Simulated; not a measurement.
## The stack of 1T-BiSCl under In2Se2, upper layer turned by 180° between two gates

Aim: charge, voltage and capacitance of the stack of 1T-BiSCl under In2Se2, upper layer turned by 180° in a field-effect set-up.

Main program and level: unnamed code; plane-wave DFT, PBE-D3(BJ), built-in PAW.

## 1. The starting structure

The cell holds 7 atoms: 1 Cl, 1 Bi, 1 S, 2 Se and 2 In. Cell: a = 4.107 Å, b = 4.107 Å, c = 53.002 Å, α = 90.0°, β = 90.0°, γ = 120.0°. Regions: layer 1: 1T-BiSCl, 3 atoms (1 Cl, 1 Bi and 1 S); layer 2: In2Se2, 4 atoms (2 Se and 2 In). Vacuum lies along c.

Coordinates:

```cif
data_structure
_symmetry_space_group_name_H-M 'P 1'
_symmetry_Int_Tables_number 1
_cell_length_a 4.1069
_cell_length_b 4.1069
_cell_length_c 53.0021
_cell_angle_alpha 90.000
_cell_angle_beta 90.000
_cell_angle_gamma 120.000
_cell_volume 774.19
loop_
_atom_site_label
_atom_site_type_symbol
_atom_site_fract_x
_atom_site_fract_y
_atom_site_fract_z
_atom_site_occupancy
Cl1 Cl 0.66667 0.33333 0.39621 1
Bi2 Bi 0.00000 0.00000 0.42343 1
S3 S 0.33333 0.66667 0.44921 1
Se4 Se 0.00000 0.00000 0.50676 1
In5 In 0.33333 0.66667 0.52848 1
In6 In 0.33333 0.66667 0.58206 1
Se7 Se 0.00000 0.00000 0.60379 1
```

## 2. Relaxing the slab

The starting cell is a guess, so the in-plane lattice and the atoms are relaxed first, with the slab cut off from its images along the normal.

The input, input.yaml:

```yaml
crystal:
  lattice:
    - [4.106875, 0.0, 0.0]
    - [-2.0534375, 3.5566580802, 0.0]
    - [0.0, 0.0, 53.0021435844]
  atoms:
    - { symbol: Cl, position: [0.6666666667, 0.3333333333, 0.3962103904] }
    - { symbol: Bi, position: [0.0, 0.0, 0.423427842] }
    - { symbol: S, position: [0.3333333333, 0.6666666667, 0.4492126641] }
    - { symbol: Se, position: [0.0, 0.0, 0.5067575064] }
    - { symbol: In, position: [0.3333333333, 0.6666666667, 0.5284821888] }
    - { symbol: In, position: [0.3333333333, 0.6666666667, 0.5820649273] }
    - { symbol: Se, position: [0.0, 0.0, 0.6037896096] }
  periodic: [true, true, false]
kpoints:
  mp_grid: { grid: [12, 12, 1] }
hamiltonian:
  xc: pbe
  dispersion: d3bj
scf:
  occupations: { method: fermi_dirac, width: 0.05 }
  convergence: { dr2_threshold: 1.0e-09 }
relax:
  f_tol: 0.004
  max_steps: 90
  cell: {}
output:
  write_potential: true
  write_density: true
  volumetric_format: npy
```

The run is started by

```bash
$ dft run input.yaml --threads 4 --pin off --max-ram 12288MiB --backend cpu --events-out ev --progress --plain --runs-dir out
```

Numbers of over 12 decimals in the logs are rounded to 6 here.

The log of the run:

```text
Warning: relax.cell: scf.convergence.dr2_threshold = 1e-9 eV is looser than the 1.58697758835e-10 eV advised for a relaxation that steers and ends on the stress (1e-10 eV for each atom of the cell: 7, times the square of relax.cell.stress_2d_tol = 0.05 N/m over 21.0 Å (the atoms' height at the walk's start and 5 Å past either face), 2.381e-2 GPa, over a crystal's default 0.05). What an SCF threshold leaves in a stress goes as its square root, and in the free energy as the threshold itself, and one threshold admits the most on a small cell: [figures from the program's tests cut] Set scf.convergence.dr2_threshold to 1.58697758835e-10 eV or tighter. [rest of the remark cut]
Engine: dft, aarch64-unknown-linux-gnu
Pseudopotentials: kind: paw
Pseudopotential: Cl, paw, valence charge 7, recommended cutoff 420 eV (normal), Cl.paw
Pseudopotential: Bi, paw, valence charge 15, recommended cutoff 420 eV (normal), Bi.paw
Pseudopotential: S, paw, valence charge 6, recommended cutoff 420 eV (normal), S.paw
Pseudopotential: Se, paw, valence charge 16, recommended cutoff 420 eV (normal), Se.paw
Pseudopotential: In, paw, valence charge 13, recommended cutoff 420 eV (normal), In.paw
Functional definition: PBE
  parameter kappa = 0.804
  parameter beta = 0.066725
  exchange = pbe_x(kappa = kappa, mu = beta*pi^2/3)
  correlation = pbe_c(beta = beta)
Crystal: 7 atoms, lattice volume = 774.189 Å³
Basis set: ecut = 420 eV, 14997 PW (Γ), exchange–correlation on 60×60×720 points (8 copies of the dense FFT grid, shifted against one another)
Bands: 52, of which v1, the nominal top of the filled ones, is band 43 counted from 1 (42 counted from 0)
Symmetry: 6 space group operations
Space group: P3m1 (ITA 156), of the structure as read, at distance tolerance 9.2e-5 Å
k-points: 19 of 144 (time reversal used)
Non-local potential: Cl, projectors of the file, l = 0: 2, l = 1: 2, l = 2: 2
Non-local potential: Bi, projectors of the file, l = 0: 2, l = 1: 2, l = 2: 2, l = 3: 2
Non-local potential: S, projectors of the file, l = 0: 2, l = 1: 2, l = 2: 2
Non-local potential: Se, projectors of the file, l = 0: 2, l = 1: 2, l = 2: 3, l = 3: 1
Non-local potential: In, projectors of the file, l = 0: 2, l = 1: 2, l = 2: 2, l = 3: 2
PAW form: soft (Blöchl's): semilocal exchange-correlation on the pseudo side does not see the compensation charge
PAW one-centre angular grid: Cl, 110 points (default); XC on 64 Gauss nodes
PAW one-centre angular grid: Bi, 590 points (default); XC on 64 Gauss nodes
PAW one-centre angular grid: S, 110 points (default); XC on 64 Gauss nodes
PAW one-centre angular grid: Se, 590 points (default); XC on 64 Gauss nodes
PAW one-centre angular grid: In, 590 points (default); XC on 64 Gauss nodes
Initial density: superposition of atomic densities (neutral atoms: chi_scale 0, normalization atom), corrected by the library's trained network
Initial wavefunctions: pseudopotential atomic-orbital guess
Functional: x = pbe(κ = 0.804, μ = 0.219515), c = pbe(β = 0.066725)
SCF iter   1: F=—  HF=-36517.436046 eV  |F-HF|=—  |Δ(HF+E_count)|=         —  Δρ=9.59e-4  dr2=2.27e-2  ethr=1.77e-3  ⟨swp⟩=16.6  Hψ=5942  notcnv=0  defer=4
preconditioner: auto → Resta (q_TF=auto, 1.892 Å⁻¹)  ε∞=1.7  [insulator: Δε(μ)=0.390 eV  Ē_g=12.381 eV  σ=0.050 eV  W_gap=0.92  n_scr=96 (ndim 8)  ℏωp=10.0 eV  f_vac=0.729  D(μ)=0.04/eV (n_scr^D=0)  ε∞_Penn≈1.7  vacuum switching on, ρ_ref=1.1e-2 e/Å³]
SCF iter   2: F=—  HF=-36517.434963 eV  |F-HF|=—  |Δ(HF+E_count)|=   1.08e-3  Δρ=4.97e-4  dr2=1.26e-2  ethr=2.64e-5  ⟨swp⟩=3.7  Hψ=2462  notcnv=0  defer=45
preconditioner: auto → LDOS  [insulator: Δε(μ)=0.318 eV  Ē_g=12.355 eV  σ=0.050 eV  W_gap=0.84  n_scr=96 (ndim 8)  ℏωp=10.0 eV  f_vac=0.729  D(μ)=0.08/eV (n_scr^D=2)  ε∞_Penn≈1.7  β→1.0]
SCF iter   3: F=—  HF=-36517.433759 eV  |F-HF|=—  |Δ(HF+E_count)|=   1.20e-3  Δρ=2.10e-4  dr2=1.07e-3  ethr=1.47e-5  ⟨swp⟩=3.2  Hψ=1592  notcnv=0  defer=45
SCF iter   4: F=—  HF=-36517.433921 eV  |F-HF|=—  |Δ(HF+E_count)|=   1.62e-4  Δρ=1.58e-4  dr2=9.58e-4  ethr=1.24e-6  ⟨swp⟩=2.9  Hψ=1693  notcnv=0  defer=45
SCF iter   5: F=—  HF=-36517.433855 eV  |F-HF|=—  |Δ(HF+E_count)|=   6.68e-5  Δρ=7.41e-5  dr2=2.58e-4  ethr=1.11e-6  ⟨swp⟩=2.3  Hψ=1165  notcnv=0  defer=45
SCF iter   6: F=—  HF=-36517.433838 eV  |F-HF|=—  |Δ(HF+E_count)|=   1.63e-5  Δρ=3.04e-5  dr2=3.02e-5  ethr=3.00e-7  ⟨swp⟩=2.2  Hψ=1150  notcnv=0  defer=45
SCF iter   7: F=—  HF=-36517.433840 eV  |F-HF|=—  |Δ(HF+E_count)|=   1.86e-6  Δρ=1.05e-5  dr2=1.19e-6  ethr=3.52e-8  ⟨swp⟩=2.5  Hψ=1552  notcnv=0  defer=45
SCF iter   8: F=—  HF=-36517.433880 eV  |F-HF|=—  |Δ(HF+E_count)|=   3.94e-5  Δρ=3.78e-6  dr2=1.26e-7  ethr=1.39e-9  ⟨swp⟩=3.0  Hψ=1775  notcnv=0  defer=45
SCF iter   9: F=—  HF=-36517.433880 eV  |F-HF|=—  |Δ(HF+E_count)|=   1.51e-7  Δρ=1.50e-6  dr2=3.32e-8  ethr=1.47e-10  ⟨swp⟩=3.1  Hψ=1985  notcnv=0  defer=45
SCF iter  10: F=—  HF=-36517.433880 eV  |F-HF|=—  |Δ(HF+E_count)|=   1.25e-8  Δρ=5.85e-7  dr2=4.97e-9  ethr=3.86e-11  ⟨swp⟩=2.4  Hψ=1844  notcnv=0  defer=45
SCF iter  11: F=-36517.433880 eV  HF=-36517.433880 eV  |F-HF|=1.38e-9  |Δ(HF+E_count)|=   4.58e-9  Δρ=1.28e-7  dr2=4.18e-10  ethr=1.16e-12  ⟨swp⟩=12.0  Hψ=7808  notcnv=0
SCF 1 converged in 11 iterations: F = -36517.433880 eV  dr2 = 4.18e-10
  greatest PAW one-centre occupation: 1.000 electrons in one spin orbital (limit 2), on the Se atom at site 3 (counted from 0), in its partial waves of l = 2
relax step   1: F+E_penalty+E_count = -36517.43387972 eV  Δ(F+E_penalty+E_count) = +0.000e0 eV  max|allowed force component| = 1.360e0 eV/Å  Δτ_max = 0.0000 Å  P = +1.959 N/m  Ω = 774.189 Å³  fix = [c, alpha, beta]  reactions: c +0.000 N/m  (11 SCF iters, accepted)
Crystal: 7 atoms, lattice volume = 772.924 Å³
Initial density: handed on by an earlier stage of this run
Initial wavefunctions: those handed on with the density
iter 1 solved again at ethr=6.02e-4 eV; its pass at ethr=3.10e-3 eV (dr2=5.17e-1 eV) is discarded
SCF iter   1: F=—  HF=-36517.730527 eV  |F-HF|=—  |Δ(HF+E_count)|=         —  Δρ=3.11e-3  dr2=5.23e-1  ethr=6.02e-4  ⟨swp⟩=2.5  Hψ=5539  notcnv=0
preconditioner: auto → Resta (q_TF=auto, 1.892 Å⁻¹)  ε∞=1.7  [insulator: Δε(μ)=0.623 eV  Ē_g=12.152 eV  σ=0.050 eV  W_gap=0.99  n_scr=96 (ndim 8)  ℏωp=10.0 eV  f_vac=0.726  D(μ)=0.00/eV (n_scr^D=0)  ε∞_Penn≈1.7  vacuum switching on, ρ_ref=1.1e-2 e/Å³]
SCF iter   2: F=—  HF=-36517.791763 eV  |F-HF|=—  |Δ(HF+E_count)|=   6.12e-2  Δρ=5.09e-3  dr2=1.28e0  ethr=6.02e-4  ⟨swp⟩=4.8  Hψ=2881  notcnv=0  defer=21  recentre
[...]
relax step   5: F+E_penalty+E_count = -36517.72391241 eV  Δ(F+E_penalty+E_count) = -4.370e-3 eV  max|allowed force component| = 5.536e-2 eV/Å  Δτ_max = 0.0436 Å  P = -0.175 N/m  Ω = 746.447 Å³  energy of the carried Pulay correction = +1.178e-3 eV  fix = [c, alpha, beta]  reactions: c -0.000 N/m  (10 SCF iters, accepted)
[...]
relax step   6: F+E_penalty+E_count = -36517.72457042 eV  Δ(F+E_penalty+E_count) = -6.580e-4 eV  max|allowed force component| = 1.974e-2 eV/Å  Δτ_max = 0.0174 Å  P = -0.039 N/m  Ω = 744.005 Å³  energy of the carried Pulay correction = +1.283e-3 eV  fix = [c, alpha, beta]  reactions: c -0.000 N/m  (9 SCF iters, accepted)
[...]
relax step   7: F+E_penalty+E_count = -36517.72460706 eV  Δ(F+E_penalty+E_count) = -3.664e-5 eV  max|allowed force component| = 4.551e-4 eV/Å  Δτ_max = 0.0032 Å  P = -0.004 N/m  Ω = 743.942 Å³  energy of the carried Pulay correction = +1.286e-3 eV  fix = [c, alpha, beta]  reactions: c -0.000 N/m  (8 SCF iters, accepted)
Basis set: ecut = 420 eV, 14613 PW (Γ), exchange–correlation on 54×54×720 points (8 copies of the dense FFT grid, shifted against one another)
Initial wavefunctions: pseudopotential atomic-orbital guess (no wavefunctions were taken with the density)
iter 1 solved again at ethr=6.86e-7 eV; its pass at ethr=3.10e-3 eV (dr2=5.90e-4 eV) is discarded
SCF iter   1: F=—  HF=-36517.723300 eV  |F-HF|=—  |Δ(HF+E_count)|=         —  Δρ=2.66e-5  dr2=9.80e-7  ethr=6.86e-7  ⟨swp⟩=5.8  Hψ=9837  notcnv=0
eigensolver tolerance schedule: the retry pair's looser diagonalisation over-reported the residual by 601.49 of it (diagonalisation noise at 0.15 of the residual, at the tolerance the schedule requests for it); recorded, not acted on — ethr = c·dr2/N_el stays at c = 1.0e-1
preconditioner: auto → Resta (q_TF=auto, 1.904 Å⁻¹)  ε∞=1.7  [insulator: Δε(μ)=0.987 eV  Ē_g=12.227 eV  σ=0.050 eV  W_gap=1.00  n_scr=98 (ndim 8)  ℏωp=10.2 eV  f_vac=0.721  D(μ)=0.00/eV (n_scr^D=0)  ε∞_Penn≈1.7  vacuum switching on, ρ_ref=1.1e-2 e/Å³]
SCF iter   2: F=—  HF=-36517.723367 eV  |F-HF|=—  |Δ(HF+E_count)|=   6.70e-5  Δρ=1.26e-5  dr2=2.39e-7  ethr=1.14e-9  ⟨swp⟩=5.2  Hψ=3188  notcnv=0
SCF iter   3: F=—  HF=-36517.723367 eV  |F-HF|=—  |Δ(HF+E_count)|=   2.94e-7  Δρ=4.00e-6  dr2=4.63e-7  ethr=2.78e-10  ⟨swp⟩=2.7  Hψ=1664  notcnv=0
SCF iter   4: F=—  HF=-36517.723367 eV  |F-HF|=—  |Δ(HF+E_count)|=   2.50e-8  Δρ=2.42e-6  dr2=1.57e-7  ethr=2.78e-10  ⟨swp⟩=2.9  Hψ=1495  notcnv=0
SCF iter   5: F=—  HF=-36517.723367 eV  |F-HF|=—  |Δ(HF+E_count)|=   8.32e-9  Δρ=9.24e-7  dr2=9.39e-9  ethr=1.82e-10  ⟨swp⟩=2.0  Hψ=1341  notcnv=0
SCF iter   6: F=—  HF=-36517.723367 eV  |F-HF|=—  |Δ(HF+E_count)|=  7.20e-10  Δρ=2.84e-7  dr2=1.50e-9  ethr=1.09e-11  ⟨swp⟩=2.9  Hψ=1626  notcnv=0
SCF iter   7: F=-36517.723367 eV  HF=-36517.723367 eV  |F-HF|=4.15e-10  |Δ(HF+E_count)|=  3.06e-10  Δρ=1.45e-7  dr2=5.68e-10  ethr=1.16e-12  ⟨swp⟩=15.2  Hψ=7694  notcnv=0
SCF 8 converged in 7 iterations: F = -36517.723367 eV  dr2 = 5.68e-10
  Residual-converged pass: ⟨swp⟩=1.1  Hψ=1067  notcnv=0  max |occ|·‖R‖ = 7.1e-9 eV (tolerance 1.0e-8 eV)  dr2=5.68e-10  dr2_onsite=8.62e-12  max |Δocc| = 1.4e-14
relax step   8: F+E_penalty+E_count = -36517.72336725 eV  Δ(F+E_penalty+E_count) = +1.240e-3 eV  max|allowed force component| = 3.444e-4 eV/Å  Δτ_max = 0.0000 Å  P = -0.005 N/m  Ω = 743.942 Å³  fix = [c, alpha, beta]  reactions: c -0.000 N/m  stress off target by 5.33e-3 N/m on what of the cell is left free  SCF on the basis re-selected at this cell (its energy is not comparable with the rows above)  (7 SCF iters)
basis re-selected at this cell: Δ(F+E_penalty+E_count) = +1.240e-3 eV, ΔP = -0.002 N/m vs the last step (what re-selecting the basis moved, of the pressure what is left beyond the Pulay correction that the steps carried, after the strain that the cell walked since its last selection, with what the two solves' SCF thresholds leave and, on support functions, any second-order correction that the steps lacked; it is no measure of the basis error at this ecutwfc). The dense FFT grid was sized anew with the basis: this SCF ran on 27×27×360 points, the steps before it on 30×30×360, so part of this shift can come from that change (see relax.cell in the input reference). [rest of the remark cut]
WARN: The output density's exchange-correlation potential varies sharply where the density is thin. Do not read a vacuum level from v_tot or v_xc, or from such a field of the output density. On a cell that repeats whose density bears no net charge and no dipole along the vacuum's axis use v_es (v_loc + v_h of the components); under efield.dipole_correction with no amplitude use v_es + v_field, which holds any externa [...]
SCF converged after 7 iterations
Free energy (F): -36517.723367 eV
Harris-Foulkes:  -36517.723367 eV  (|F-HF|=4.15e-10)
Internal energy: -36517.723365 eV  (E = F + TS)
E sigma→0 (E₀):  -36517.723366 eV
Entropy (-TS):   -0.000003 eV (-0.000 meV/atom)
Fermi energy:    -5.423954 eV
--- Per-component energies (eV) ---
  E_band       = -2152.233917
  E_kinetic    = 1289.223065
  E_local      = -428165.698079  (includes V_loc(G=0)·N_el)
  E_nonlocal   = 162.749985
  E_hartree    = 212882.833604
  E_xc         = -994.274903
  E_vxc        = -747.791305  (∫ρ·V_xc dr)
  E_paw        = -24054.535082  (= ΣΔE_a)
  E_vpaw       = -456.383965  (= ΣTr[D̂ρ^β])
  E_aug_tail   = -0.001485  (compensation charges beyond the density's cutoff)
  E_ewald      = 202363.767088
  E_disp       = -1.787557  (pairwise vdW)
  E_smearing   = -0.000003  (= −TS)
  E_closure    = 0.000000  (closes the sum)
  Σ components = -36517.723367   (vs F -36517.723367, Δ=0.00e0)
--- Forces (eV/Å), atoms counted from 1 ---
  atom   1  Cl     0.00000000     0.00000000     0.00029425
  atom   2  Bi     0.00000000     0.00000000    -0.00015956
  atom   3  S      0.00000000    -0.00000000    -0.00034425
  atom   4  Se     0.00000000    -0.00000000    -0.00008154
  atom   5  In     0.00000000     0.00000000    -0.00017836
  atom   6  In     0.00000000     0.00000000     0.00012577
  atom   7  Se     0.00000000    -0.00000000     0.00034446
  max |Σ_I F_I| component: 7.71e-7 eV/Å
--- 2D stress c σ (N/m, compression-positive) ---
       -0.005325       0.000000       0.000000
        0.000000      -0.005325      -0.000000
        0.000000      -0.000000      -0.000000
  P = ½ c Tr σ = -0.0053 N/m
--- Band table (eV; the first three rows and the last of 19) ---
  k-point 0: bands = [... 39 lower, -6.6369, -6.5443, -6.5443, -5.9760, -4.9872, -4.3280, -3.4901, -3.4901, ... 5 higher]
  k-point 1: bands = [... 39 lower, -6.7383, -6.7209, -6.6211, -5.9743, -4.7115, -4.0590, -3.5044, -3.3829, ... 5 higher]
  k-point 2: bands = [... 39 lower, -6.9359, -6.8172, -6.7744, -6.0737, -4.2880, -3.6438, -3.2887, -3.1228, ... 5 higher]
  k-point 18: bands = [... 39 lower, -8.0029, -7.5543, -7.1681, -6.9348, -3.6727, -3.1257, -2.9621, -2.4651, ... 5 higher]
  the weakly bound empty levels are not read free of the cell's end (no_gap_told)
--- Relaxed structure (7 steps of the walk, 7 accepted, 1 SCFs on fresh bases) ---
  F+E_penalty+E_count = -36517.72336725 eV   max|allowed force component| = 3.444e-4 eV/Å   (the final SCF, on the basis selected at the relaxed cell)
  cell:  # Å, volume = 743.9416 Å³
    - [4.025848, -2.9985942726871047e-18, 0]
    - [-2.012924, 3.486487, 0]
    - [0, 0, 53.0021435844]
  atoms:
    - { symbol: Cl, position: [0.666667, 0.333333, 0.390265] }
    - { symbol: Bi, position: [5.595950743249328e-18, -1.321694076996256e-17, 0.423644] }
    - { symbol: S, position: [0.333333, 0.666667, 0.450657] }
    - { symbol: Se, position: [3.639746389719329e-18, -1.321694076996256e-17, 0.505608] }
    - { symbol: In, position: [0.333333, 0.666667, 0.529963] }
    - { symbol: In, position: [0.333333, 0.666667, 0.582685] }
    - { symbol: Se, position: [1.0064272560157711e-17, -1.3216940769962562e-17, 0.607124] }
```

The job ended after 3.4 min (4 threads of Arm Neoverse V1, shared host; peak memory 1.6 GiB; 13 min of CPU time).

The steps of the relaxation:

| step | energy less that of the first step (eV) | largest force component (eV/Å) | volume (Å³) |
| --- | --- | --- | --- |
| 1 | 0.0000 | 1.3600 | 774.19 |
| 2 | -0.2131 | 0.8453 | 772.92 |
| 3 | -0.2647 | 0.4218 | 755.05 |
| 4 | -0.2857 | 0.1171 | 750.19 |
| 5 | -0.2900 | 0.0554 | 746.45 |
| 6 | -0.2907 | 0.0197 | 744.00 |
| 7 | -0.2907 | 0.0005 | 743.94 |
| 8* | -0.2895 | 0.0003 | 743.94 |

Relaxation steps marked * repeat the geometry before them on a plane-wave basis chosen anew for their cell, so energy and pressure can jump there.

The run keeps the 6 symmetry operations that it works with, so distortions that break them were not tested.

| cell as run | before | after | change |
| --- | --- | --- | --- |
| a (Å) | 4.107 | 4.026 | -2.0 % |
| b (Å) | 4.107 | 4.026 | -2.0 % |

The atoms that moved most (Å, along periodic axes as changes of fractional coordinates times the final cell, across vacuum about the mean position):

| atom | dx | dy | dz | length |
| --- | --- | --- | --- | --- |
| Cl1 | 0.000 | 0.000 | -0.315 | 0.315 |
| Se7 | 0.000 | 0.000 | 0.177 | 0.177 |
| In5 | 0.000 | 0.000 | 0.078 | 0.078 |
| S3 | 0.000 | 0.000 | 0.077 | 0.077 |
| Se4 | 0.000 | 0.000 | -0.061 | 0.061 |
| In6 | 0.000 | 0.000 | 0.033 | 0.033 |
| Bi2 | 0.000 | 0.000 | 0.011 | 0.011 |

The lattice constant a goes from 4.107 to 4.026 Å.

(Part 1 of 4 ends here.)

[Logs are printed without paths, hosts, clocks, repeated set-up lines and the standing remarks that a program may print on its own settings, such as how far it seeks lower states.]

[Hosts, paths, dates, database ids (printed as entryN), source tags and the programs' standing remarks are cut or masked in the printed files.]

[Maps of the electrostatic potential energy from the program leave out the sawtooth potential of an applied field or a dipole correction, so their vacuum need not be flat; planar profiles and work functions include it.]
